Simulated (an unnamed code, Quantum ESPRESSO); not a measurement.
# 2H-MoSSe, 1 layer in an electric field, part 3 of 6

Aim: how 2H-MoSSe, 1 layer screens a field along its normal, and what the field does to its bands.

Quantum ESPRESSO 7.5; plane-wave DFT, LDA, GBRV ultrasoft pseudopotentials; geometry and cross-check by the unnamed code with PAW datasets.

So far. Step 3 (SCF with pw.x: no field): The run needed 12 iterations to bring the estimated error under 1e-09 Ry; the largest force on any atom, held or free, is 0.64 eV/Å. Step 4 (Electrostatic potential): The vacuum is flat to 0.1 meV/Å, so its level is well defined. Inside the slab the curve depends on the local part of the pseudopotentials; only the vacuum level has a meaning of its own.

### 5. Band structure: no field

The density is frozen and the levels are solved along a path.

f0.bands.in reads:

```
&control
  prefix = 'f0.bands'
  outdir = './out'
  pseudo_dir = './pseudo'
  calculation = 'bands'
  tefield = .true.
  dipfield = .true.
/
&system
  ibrav = 0
  nat = 3
  ntyp = 3
  ecutwfc = 40
  ecutrho = 200
  occupations = 'smearing'
  smearing = 'fd'
  degauss = 0.004
  edir = 3
  emaxpos = 0.97
  eopreg = 0.04
  eamp = 0.0
  nbnd = 19
/
&electrons
  conv_thr = 1e-07
  mixing_beta = 0.4
  electron_maxstep = 120
  mixing_mode = 'local-TF'
/
ATOMIC_SPECIES
  Se  78.9710  se_lda_v1.uspp.F.UPF
  Mo  95.9500  mo_lda_v1.uspp.F.UPF
  S   32.0600  s_lda_v1.4.uspp.F.UPF
CELL_PARAMETERS angstrom
  3.25131472857759 0.00000000000000 -0.00000000000000
  -1.62565736428879 2.81572115064670 0.00000000000000
  -0.00000000000000 -0.00000000000000 20.39307137820000
ATOMIC_POSITIONS crystal
  Se  0.333333333333 0.666666666667 0.421149316812
  Mo  0.000000000000 -0.000000000000 0.504701046526
  S   0.333333333333 0.666666666667 0.579636293161
K_POINTS crystal_b
4
  0.0000000000 0.0000000000 0.0000000000 14
  0.5000000000 0.0000000000 0.0000000000 14
  0.3333333333 0.3333333333 0.0000000000 14
  0.0000000000 0.0000000000 0.0000000000 1
```

Launch:

```sh
cp -r out/f0.save out/f0.bands.save
cp out/f0.xml out/f0.bands.xml
OMP_NUM_THREADS=1 mpirun -n 4 pw.x -nk 4 -in f0.bands.in > f0.bands.out
```

The log of the run:

```text
[banner, memory and clock lines left out]
Program PWSCF v.7.5 starts

          URL

     Presently no symmetry can be used with electric field

     Atomic positions and unit cell read from directory:
     ./out/f0.bands.save/

     G-vector sticks info

     bravais-lattice index     =            0
     lattice parameter (alat)  =       6.1441  a.u.
     unit-cell volume          =    1259.8763 (a.u.)^3
     number of atoms/cell      =            3
     number of atomic types    =            3
     number of electrons       =        26.00
     number of Kohn-Sham states=           19
     kinetic-energy cutoff     =      40.0000  Ry
     charge density cutoff     =     200.0000  Ry
     Exchange-correlation=  SLA  PZ   NOGX NOGC
                           (   1   1   0   0   0   0   0)

     celldm(1)=   6.144094  celldm(2)=   0.000000  celldm(3)=   0.000000
     celldm(4)=   0.000000  celldm(5)=   0.000000  celldm(6)=   0.000000

     crystal axes: (cart. coord. in units of alat)
               a(1) = (   1.000000   0.000000  -0.000000 )
               a(2) = (  -0.500000   0.866025   0.000000 )
               a(3) = (  -0.000000  -0.000000   6.272254 )

     reciprocal axes: (cart. coord. in units 2 pi/alat)
               b(1) = (  1.000000  0.577350  0.000000 )
               b(2) = (  0.000000  1.154701  0.000000 )
               b(3) = (  0.000000  0.000000  0.159432 )

     PseudoPot. # 1 for Se read from file:
     ./pseudo/se_lda_v1.uspp.F.UPF
     Pseudo is Ultrasoft + core correction, Zval =  6.0
     Generated by new atomic code, or converted to UPF format
     Using radial grid of  877 points,  6 beta functions with:
                l(1) =   0
                l(2) =   0
                l(3) =   1
                l(4) =   1
                l(5) =   2
                l(6) =   2
     Q(r) pseudized with  8 coefficients,  rinner =    1.300   1.300   1.300
                                                       1.300   1.300

     PseudoPot. # 2 for Mo read from file:
     ./pseudo/mo_lda_v1.uspp.F.UPF
     Pseudo is Ultrasoft + core correction, Zval = 14.0
     Generated by new atomic code, or converted to UPF format
     Using radial grid of  889 points,  6 beta functions with:
                l(1) =   0
                l(2) =   0
                l(3) =   1
                l(4) =   1
                l(5) =   2
                l(6) =   2
     Q(r) pseudized with  6 coefficients,  rinner =    1.000   1.000   1.000
                                                       1.000   1.000

     PseudoPot. # 3 for S  read from file:
     ./pseudo/s_lda_v1.4.uspp.F.UPF
     Pseudo is Ultrasoft + core correction, Zval =  6.0
     Generated by new atomic code, or converted to UPF format
     Using radial grid of  907 points,  6 beta functions with:
                l(1) =   0
                l(2) =   0
                l(3) =   1
                l(4) =   1
                l(5) =   2
                l(6) =   2
     Q(r) pseudized with  8 coefficients,  rinner =    1.300   1.300   1.300
                                                       1.300   1.300

     atomic species   valence    mass     pseudopotential
     Se                6.00    78.97100     Se( 1.00)
     Mo               14.00    95.95000     Mo( 1.00)
     S                 6.00    32.06000     S ( 1.00)

     No symmetry found

   Cartesian axes

     site n.     atom                  positions (alat units)
         1        Se     tau(   1) = (  -0.0000000   0.5773503   2.6415554  )
         2        Mo     tau(   2) = (   0.0000000   0.0000000   3.1656131  )
         3        S      tau(   3) = (  -0.0000000   0.5773503   3.6356260  )

     number of k points=    43  Fermi-Dirac smearing, width (Ry)=  0.0040
                       cart. coord. in units 2pi/alat
        k(    1) = (   0.0000000   0.0000000   0.0000000), wk =   0.0465116
        k(    2) = (   0.0357143   0.0206197   0.0000000), wk =   0.0465116
        k(    3) = (   0.0714286   0.0412393   0.0000000), wk =   0.0465116
        k(    4) = (   0.1071429   0.0618590   0.0000000), wk =   0.0465116
        k(    5) = (   0.1428571   0.0824786   0.0000000), wk =   0.0465116
        k(    6) = (   0.1785714   0.1030983   0.0000000), wk =   0.0465116
        k(    7) = (   0.2142857   0.1237179   0.0000000), wk =   0.0465116
        k(    8) = (   0.2500000   0.1443376   0.0000000), wk =   0.0465116
        k(    9) = (   0.2857143   0.1649572   0.0000000), wk =   0.0465116
        k(   10) = (   0.3214286   0.1855769   0.0000000), wk =   0.0465116
        k(   11) = (   0.3571429   0.2061965   0.0000000), wk =   0.0465116
        k(   12) = (   0.3928571   0.2268162   0.0000000), wk =   0.0465116
        k(   13) = (   0.4285714   0.2474358   0.0000000), wk =   0.0465116
        k(   14) = (   0.4642857   0.2680555   0.0000000), wk =   0.0465116
        k(   15) = (   0.5000000   0.2886751   0.0000000), wk =   0.0465116
        k(   16) = (   0.4880952   0.3092948   0.0000000), wk =   0.0465116
        k(   17) = (   0.4761905   0.3299144   0.0000000), wk =   0.0465116
        k(   18) = (   0.4642857   0.3505341   0.0000000), wk =   0.0465116
        k(   19) = (   0.4523810   0.3711537   0.0000000), wk =   0.0465116
        k(   20) = (   0.4404762   0.3917734   0.0000000), wk =   0.0465116
        k(   21) = (   0.4285714   0.4123930   0.0000000), wk =   0.0465116
        k(   22) = (   0.4166667   0.4330127   0.0000000), wk =   0.0465116
        k(   23) = (   0.4047619   0.4536324   0.0000000), wk =   0.0465116
        k(   24) = (   0.3928571   0.4742520   0.0000000), wk =   0.0465116
        k(   25) = (   0.3809524   0.4948717   0.0000000), wk =   0.0465116
        k(   26) = (   0.3690476   0.5154913   0.0000000), wk =   0.0465116
        k(   27) = (   0.3571429   0.5361110   0.0000000), wk =   0.0465116
        k(   28) = (   0.3452381   0.5567306   0.0000000), wk =   0.0465116
        k(   29) = (   0.3333333   0.5773503   0.0000000), wk =   0.0465116
        k(   30) = (   0.3095238   0.5361110   0.0000000), wk =   0.0465116
        k(   31) = (   0.2857143   0.4948717   0.0000000), wk =   0.0465116
        k(   32) = (   0.2619048   0.4536324   0.0000000), wk =   0.0465116
        k(   33) = (   0.2380952   0.4123930   0.0000000), wk =   0.0465116
        k(   34) = (   0.2142857   0.3711537   0.0000000), wk =   0.0465116
        k(   35) = (   0.1904762   0.3299144   0.0000000), wk =   0.0465116
        k(   36) = (   0.1666667   0.2886751   0.0000000), wk =   0.0465116
        k(   37) = (   0.1428571   0.2474358   0.0000000), wk =   0.0465116
        k(   38) = (   0.1190476   0.2061965   0.0000000), wk =   0.0465116
[...]
k = 0.3571 0.2062 0.0000 (  5370 PWs)   bands (ev):

   -61.7028 -35.9755 -35.8745 -35.7869 -13.8545 -13.2038  -6.1961  -5.2891
    -4.8190  -3.7699  -2.7357  -2.0438  -1.9204   1.0508   1.0962   2.2914
     3.0018   5.7080   6.1394

          k = 0.3929 0.2268 0.0000 (  5380 PWs)   bands (ev):

   -61.7005 -35.9989 -35.8696 -35.7924 -13.6867 -13.1222  -6.3993  -5.4949
    -4.8310  -3.8619  -2.7978  -1.9290  -1.8568   1.0276   1.2139   2.4335
     3.0614   5.4360   6.2113

          k = 0.4286 0.2474 0.0000 (  5392 PWs)   bands (ev):

   -61.6988 -36.0165 -35.8660 -35.7966 -13.5547 -13.0573  -6.5700  -5.6496
    -4.8530  -3.9298  -2.8404  -1.8447  -1.7590   1.0232   1.3263   2.5302
     3.1015   5.0538   6.4105

          k = 0.4643 0.2681 0.0000 (  5398 PWs)   bands (ev):

   -61.6977 -36.0274 -35.8637 -35.7991 -13.4702 -13.0149  -6.6833  -5.7447
    -4.8739  -3.9713  -2.8653  -1.7939  -1.6743   1.0268   1.4117   2.5809
     3.1244   4.7848   6.5371

          k = 0.5000 0.2887 0.0000 (  5408 PWs)   bands (ev):

   -61.6974 -36.0311 -35.8629 -35.8000 -13.4411 -13.0001  -6.7230  -5.7768
    -4.8823  -3.9853  -2.8735  -1.7769  -1.6412   1.0293   1.4446   2.5955
     3.1318   4.6885   6.5709

          k = 0.4881 0.3093 0.0000 (  5404 PWs)   bands (ev):

   -61.6973 -36.0305 -35.8628 -35.8011 -13.4385 -12.9983  -6.7150  -5.7796
    -4.8802  -3.9898  -2.8716  -1.8763  -1.5738   1.0317   1.4486   2.6053
     3.1009   4.7015   6.6190

          k = 0.4762 0.3299 0.0000 (  5404 PWs)   bands (ev):

   -61.6972 -36.0290 -35.8626 -35.8042 -13.4306 -12.9929  -6.6913  -5.7885
    -4.8740  -4.0023  -2.8665  -2.0516  -1.4915   1.0370   1.4618   2.6334
     3.0162   4.7379   6.7540

          k = 0.4643 0.3505 0.0000 (  5394 PWs)   bands (ev):

   -61.6970 -36.0264 -35.8621 -35.8094 -13.4178 -12.9842  -6.6520  -5.8036
    -4.8638  -4.0195  -2.8605  -2.2612  -1.4284   1.0393   1.4872   2.6712
     2.9016   4.7918   6.9288

          k = 0.4524 0.3712 0.0000 (  5404 PWs)   bands (ev):

   -61.6968 -36.0228 -35.8616 -35.8165 -13.4005 -12.9725  -6.5976  -5.8255
    -4.8502  -4.0376  -2.8573  -2.4960  -1.3822   1.0316   1.5281   2.6609
     2.8310   4.8577   7.0961

          k = 0.4405 0.3918 0.0000 (  5400 PWs)   bands (ev):

   -61.6965 -36.0183 -35.8609 -35.8253 -13.3792 -12.9581  -6.5289  -5.8542
    -4.8337  -4.0523  -2.8678  -2.7410  -1.3472   1.0090   1.5855   2.5394
     2.8802   4.9318   7.2574

          k = 0.4286 0.4124 0.0000 (  5396 PWs)   bands (ev):

   -61.6961 -36.0128 -35.8602 -35.8355 -13.3548 -12.9417  -6.4470  -5.8890
    -4.8153  -4.0602  -3.0365  -2.8470  -1.3180   0.9701   1.6568   2.3954
     2.9687   5.0120   7.3857

          k = 0.4167 0.4330 0.0000 (  5398 PWs)   bands (ev):

   -61.6957 -36.0065 -35.8593 -35.8470 -13.3282 -12.9239  -6.3536  -5.9281
    -4.7964  -4.0593  -3.3046  -2.8673  -1.2896   0.9164   1.7365   2.2612
     3.0686   5.0977   7.4668

          k = 0.4048 0.4536 0.0000 (  5394 PWs)   bands (ev):

   -61.6953 -35.9995 -35.8594 -35.8585 -13.3004 -12.9054  -6.2529  -5.9665
    -4.7793  -4.0492  -3.5741  -2.8924  -1.2583   0.8511   1.8149   2.1503
     3.1714   5.1890   7.4005

          k = 0.3929 0.4743 0.0000 (  5392 PWs)   bands (ev):

   -61.6949 -35.9918 -35.8722 -35.8577 -13.2729 -12.8872  -6.1598  -5.9882
    -4.7680  -4.0324  -3.8303  -2.9254  -1.2223   0.7783   1.8695   2.0842
     3.2703   5.2865   7.1417

          k = 0.3810 0.4949 0.0000 (  5392 PWs)   bands (ev):

   -61.6946 -35.9836 -35.8852 -35.8569 -13.2469 -12.8700  -6.1255  -5.9411
    -4.7702  -4.0853  -3.9853  -2.9651  -1.1814   0.7028   1.8647   2.0953
     3.3594   5.3910   6.8503

          k = 0.3690 0.5155 0.0000 (  5400 PWs)   bands (ev):

   -61.6943 -35.9751 -35.8978 -35.8562 -13.2239 -12.8550  -6.1449  -5.8311
    -4.8007  -4.2656  -3.9636  -3.0078  -1.1382   0.6306   1.8276   2.1512
     3.4335   5.5030   6.5721

          k = 0.3571 0.5361 0.0000 (  5406 PWs)   bands (ev):

   -61.6940 -35.9669 -35.9093 -35.8557 -13.2055 -12.8430  -6.1708  -5.7093
    -4.8752  -4.3838  -3.9345  -3.0480  -1.0977   0.5690   1.7952   2.2080
     3.4885   5.6220   6.3228

          k = 0.3452 0.5567 0.0000 (  5404 PWs)   bands (ev):

   -61.6939 -35.9601 -35.9183 -35.8553 -13.1934 -12.8352  -6.1897  -5.6043
    -4.9718  -4.4346  -3.9117  -3.0781  -1.0675   0.5264   1.7762   2.2484
     3.5219   5.7423   6.1185

          k = 0.3333 0.5774 0.0000 (  5412 PWs)   bands (ev):

   -61.6938 -35.9572 -35.9219 -35.8552 -13.1890 -12.8324  -6.1967  -5.5585
    -5.0201  -4.4462  -3.9028  -3.0898  -1.0559   0.5108   1.7704   2.2633
     3.5328   5.8159   6.0153

          k = 0.3095 0.5361 0.0000 (  5394 PWs)   bands (ev):

   -61.6941 -35.9651 -35.9105 -35.8558 -13.2092 -12.8450  -6.1647  -5.6935
    -4.8559  -4.4182  -3.9406  -3.0380  -1.1077   0.5745   1.7843   2.1986
     3.4943   5.7029   6.2530

          k = 0.2857 0.4949 0.0000 (  5382 PWs)   bands (ev):

   -61.6949 -35.9747 -35.8901 -35.8576 -13.2752 -12.8847  -6.0656  -5.8673
    -4.6219  -4.3088  -4.0283  -2.8999  -1.2431   0.7297   1.7791   2.0371
     3.4027   5.7227   6.5915

          k = 0.2619 0.4536 0.0000 (  5378 PWs)   bands (ev):

   -61.6964 -35.9775 -35.8680 -35.8608 -13.3914 -12.9512  -5.9984  -5.8515
    -4.5476  -4.1370  -4.0118  -2.7188  -1.4051   0.8834   1.6278   1.9309
     3.3007   5.8968   6.8866

          k = 0.2381 0.4124 0.0000 (  5374 PWs)   bands (ev):

   -61.6985 -35.9717 -35.8654 -35.8462 -13.5554 -13.0402  -5.9949  -5.6028
    -4.5795  -4.1846  -3.6743  -2.5311  -1.5421   0.9235   1.4300   1.8669
     3.2203   6.1340   6.8007

          k = 0.2143 0.3712 0.0000 (  5392 PWs)   bands (ev):

   -61.7013 -35.9572 -35.8713 -35.8253 -13.7580 -13.1456  -5.9219  -5.2786
    -4.6636  -4.1950  -3.3316  -2.3657  -1.6271   0.8102   1.3383   1.7709
     3.1589   6.0930   6.7263

          k = 0.1905 0.3299 0.0000 (  5392 PWs)   bands (ev):

   -61.7045 -35.9347 -35.8783 -35.8059 -13.9855 -13.2607  -5.8069  -4.9138
    -4.7559  -4.1523  -3.0260  -2.2451  -1.6533   0.6919   1.2866   1.6550
     3.0849   5.7052   6.4041

          k = 0.1667 0.2887 0.0000 (  5384 PWs)   bands (ev):

   -61.7081 -35.9058 -35.8861 -35.7883 -14.2228 -13.3792  -5.7197  -4.8372
    -4.4957  -4.0371  -2.8102  -2.1629  -1.6206   0.6664   1.2529   1.5430
     2.9681   5.2915   5.9823

          k = 0.1429 0.2474 0.0000 (  5366 PWs)   bands (ev):

   -61.7119 -35.8942 -35.8724 -35.7729 -14.4556 -13.4949  -5.7501  -4.7558
    -4.1494  -3.8140  -2.7451  -2.0750  -1.5303   0.7314   1.2789   1.4561
     2.7989   4.9102   5.5952

          k = 0.1190 0.2062 0.0000 (  5348 PWs)   bands (ev):

   -61.7155 -35.9021 -35.8375 -35.7598 -14.6719 -13.6025  -5.8907  -4.5448
    -3.8781  -3.5110  -2.7792  -2.0031  -1.3921   0.8601   1.3671   1.4397
     2.5881   4.5754   5.2574

          k = 0.0952 0.1650 0.0000 (  5360 PWs)   bands (ev):

   -61.7189 -35.9095 -35.8036 -35.7491 -14.8616 -13.6970  -6.0687  -4.2740
    -3.6276  -3.3159  -2.7433  -1.9911  -1.2446   1.0561   1.4115   1.5906
     2.3598   4.2924   4.9748

          k = 0.0714 0.1237 0.0000 (  5367 PWs)   bands (ev):

   -61.7218 -35.9157 -35.7736 -35.7407 -15.0170 -13.7747  -6.2367  -3.9935
    -3.3982  -3.3060  -2.5622  -2.0341  -1.1327   1.3214   1.5073   1.7695
     2.1462   4.0625   4.7501

          k = 0.0476 0.0825 0.0000 (  5387 PWs)   bands (ev):

   -61.7241 -35.9205 -35.7501 -35.7348 -15.1322 -13.8324  -6.3698  -3.7396
    -3.4086  -3.1435  -2.3808  -2.1115  -1.0698   1.5723   1.7058   1.8754
     2.0146   3.8836   4.5831

          k = 0.0238 0.0412 0.0000 (  5381 PWs)   bands (ev):

   -61.7255 -35.9235 -35.7352 -35.7312 -15.2029 -13.8679  -6.4545  -3.5531
    -3.4624  -2.9830  -2.2683  -2.1934  -1.0433   1.7161   1.8051   1.9728
     2.0594   3.7565   4.4689

          k = 0.0000 0.0000 0.0000 (  5405 PWs)   bands (ev):

   -61.7259 -35.9245 -35.7300 -35.7300 -15.2268 -13.8799  -6.4835  -3.4824
    -3.4824  -2.9211  -2.2316  -2.2316  -1.0368   1.7696   1.7696   2.0885
     2.0885   3.7051   4.4205

     XML data file, pseudopotentials, collected wavefunctions

[key lines of the parts left out:]
Dipole field         -0.0007 Ry au,
```

Read from the output:

* conduction bottom, on the run's zero: 0.5108 eV
* gap by band count: 1.548 eV

Band numbers count within the set of bands kept for display. Electronic bands along the path, in eV, zero at the highest filled level of the SCF mesh; v1 is the highest filled band, c1 the lowest empty one:

```
  point     v4     v3     v2     v1    c1    c2    c3    c4
      Γ  -1.88  -1.19  -1.19   0.00  2.81  2.81  3.13  3.13
halfway  -2.37  -1.44  -1.38  -0.64  1.91  2.33  2.78  3.72
      M  -2.95  -1.84  -0.74  -0.60  2.07  2.48  3.63  4.17
halfway  -3.02  -2.27  -1.83  -0.25  1.95  2.77  3.30  4.11
      K  -3.41  -2.87  -2.05  -0.02  1.55  2.81  3.30  4.57
halfway  -3.00  -1.77  -1.13  -0.58  1.70  2.29  2.58  4.01
      Γ  -1.88  -1.19  -1.19   0.00  2.81  2.81  3.13  3.13
```

Along this path the valence top lies at Γ and the conduction bottom at K. The valence levels at Γ and K lie only 0.02 eV apart, so strain, functional or spin-orbit coupling can change their order; in real monolayers of this family spin-orbit coupling lifts K.

### 6. SCF with pw.x: field 0.1 V/Å

eamp is the field in Hartree atomic units (1 a.u. = 51.42 V/Å). With dipfield on, it is the field in the vacuum beside an isolated sheet. The run starts from the density of the one before.

f1.in reads:

```
&control
  prefix = 'f1'
  outdir = './out'
  pseudo_dir = './pseudo'
  calculation = 'scf'
  tprnfor = .true.
  tefield = .true.
  dipfield = .true.
/
&system
  ibrav = 0
  nat = 3
  ntyp = 3
  ecutwfc = 40
  ecutrho = 200
  occupations = 'smearing'
  smearing = 'fd'
  degauss = 0.004
  edir = 3
  emaxpos = 0.97
  eopreg = 0.04
  eamp = 0.00194469
/
&electrons
  conv_thr = 1e-09
  mixing_beta = 0.4
  electron_maxstep = 120
  mixing_mode = 'plain'
  startingpot = 'file'
/
ATOMIC_SPECIES
  Se  78.9710  se_lda_v1.uspp.F.UPF
  Mo  95.9500  mo_lda_v1.uspp.F.UPF
  S   32.0600  s_lda_v1.4.uspp.F.UPF
CELL_PARAMETERS angstrom
  3.25131472857759 0.00000000000000 -0.00000000000000
  -1.62565736428879 2.81572115064670 0.00000000000000
  -0.00000000000000 -0.00000000000000 20.39307137820000
ATOMIC_POSITIONS crystal
  Se  0.333333333333 0.666666666667 0.421149316812
  Mo  0.000000000000 -0.000000000000 0.504701046526
  S   0.333333333333 0.666666666667 0.579636293161
K_POINTS automatic
  12 12 1 0 0 0
```

Launch:

```sh
cp -r out/f0.save out/f1.save
OMP_NUM_THREADS=1 mpirun -n 4 pw.x -nk 4 -in f1.in > f1.out
```

The log of the run:

```text
[banner, memory and clock lines left out]
Program PWSCF v.7.5 starts
[...]
number of electrons       =        26.00
     number of Kohn-Sham states=           17
     kinetic-energy cutoff     =      40.0000  Ry
     charge density cutoff     =     200.0000  Ry
[...]
number of k points=    74  Fermi-Dirac smearing, width (Ry)=  0.0040
[...]
Dense  grid:    60107 G-vectors     FFT dimensions: (  27,  27, 180)
[...]
The initial density is read from file :
[...]
negative rho (up, down):  3.114E-03 0.000E+00
[...]
Starting wfcs are   21 randomized atomic wfcs
[...]
negative rho (up, down):  3.113E-03 0.000E+00
[...]
estimated scf accuracy    <       0.00978123 Ry
[...]
negative rho (up, down):  3.116E-03 0.000E+00
[...]
estimated scf accuracy    <       0.12776893 Ry
[...]
negative rho (up, down):  3.115E-03 0.000E+00
[...]
estimated scf accuracy    <       0.00018392 Ry
[...]
negative rho (up, down):  3.114E-03 0.000E+00
[...]
estimated scf accuracy    <       0.00000919 Ry
[...]
negative rho (up, down):  3.114E-03 0.000E+00
[...]
estimated scf accuracy    <       0.00000353 Ry
[...]
negative rho (up, down):  3.114E-03 0.000E+00
[...]
estimated scf accuracy    <       0.00000006 Ry
[...]
negative rho (up, down):  3.114E-03 0.000E+00
[...]
estimated scf accuracy    <          8.0E-09 Ry
[...]
negative rho (up, down):  3.114E-03 0.000E+00
[...]
estimated scf accuracy    <          1.2E-09 Ry
[...]
negative rho (up, down):  3.114E-03 0.000E+00
[...]
Computed dipole along edir(3) :
        Dipole               -0.0175 Ry au,         -0.0446 Debye
        Dipole field         -0.0002 Ry au,
        E field amplitude [Ha a.u.]:  1.9447E-03
        Potential amp.        0.1568 Ry
        Total length         36.9958 bohr
[...]
the Fermi energy is    -0.2276 ev
!    total energy              =    -206.95075695 Ry
     estimated scf accuracy    <          2.0E-10 Ry
     smearing contrib. (-TS)   =      -0.00000001 Ry
     internal energy E=F+TS    =    -206.95075694 Ry
[...]
one-electron contribution =   -1088.75216373 Ry
     hartree contribution      =     544.87410159 Ry
     xc contribution           =     -56.92973765 Ry
     ewald contribution        =     393.85697151 Ry
     electric field correction =       0.00007133 Ry
     convergence has been achieved in   9 iterations
     negative rho (up, down):  3.114E-03 0.000E+00
[...]
Total force =     0.034348     Total SCF correction =     0.000077
[...]
```

This step gave:

* free energy: -2815.7085 eV
* Fermi energy: -0.2276 eV
* dipole along the normal: -0.009285 e·Å
* valence top, on the run's zero: -1.019 eV
* conduction bottom, on the run's zero: 0.5202 eV
* gap by band count: 1.540 eV

The dipole goes from -0.0363 to -0.0093 e Å, 0.2700 e Å per V/Å.

### 7. Potential by pp.x

f1.pot.in reads:

```
&inputpp
  prefix = 'f1'
  outdir = './out'
  filplot = 'f1.pot.dat'
  plot_num = 11
/
```

Launch:

```sh
OMP_NUM_THREADS=1 mpirun -n 4 pp.x -in f1.pot.in > f1.pot.out
```

Read from the output:

* slope of the potential above: 0.1000 eV/Å
* upper vacuum line continued to the top atoms, over the valence top: 6.155 eV
* slope of the potential below: 0.09997 eV/Å
* lower vacuum line continued to the bottom atoms, over the valence top: 5.648 eV

The slope in the vacuum is 0.100 eV/Å for an applied 0.10 V/Å, as it should be.

(Continued in part 4 of 6.)

[Logs are printed without paths, hosts, clocks, repeated set-up lines and the standing remarks that a program may print on its own settings, such as how far it seeks lower states.]

[Hosts, paths, dates, database ids (printed as entryN), source tags and the programs' standing remarks are cut or masked in the printed files.]

[Maps of the electrostatic potential energy from the unnamed code leave out the sawtooth potential of an applied field or a dipole correction, so their vacuum need not be flat; planar profiles and work functions include it.]
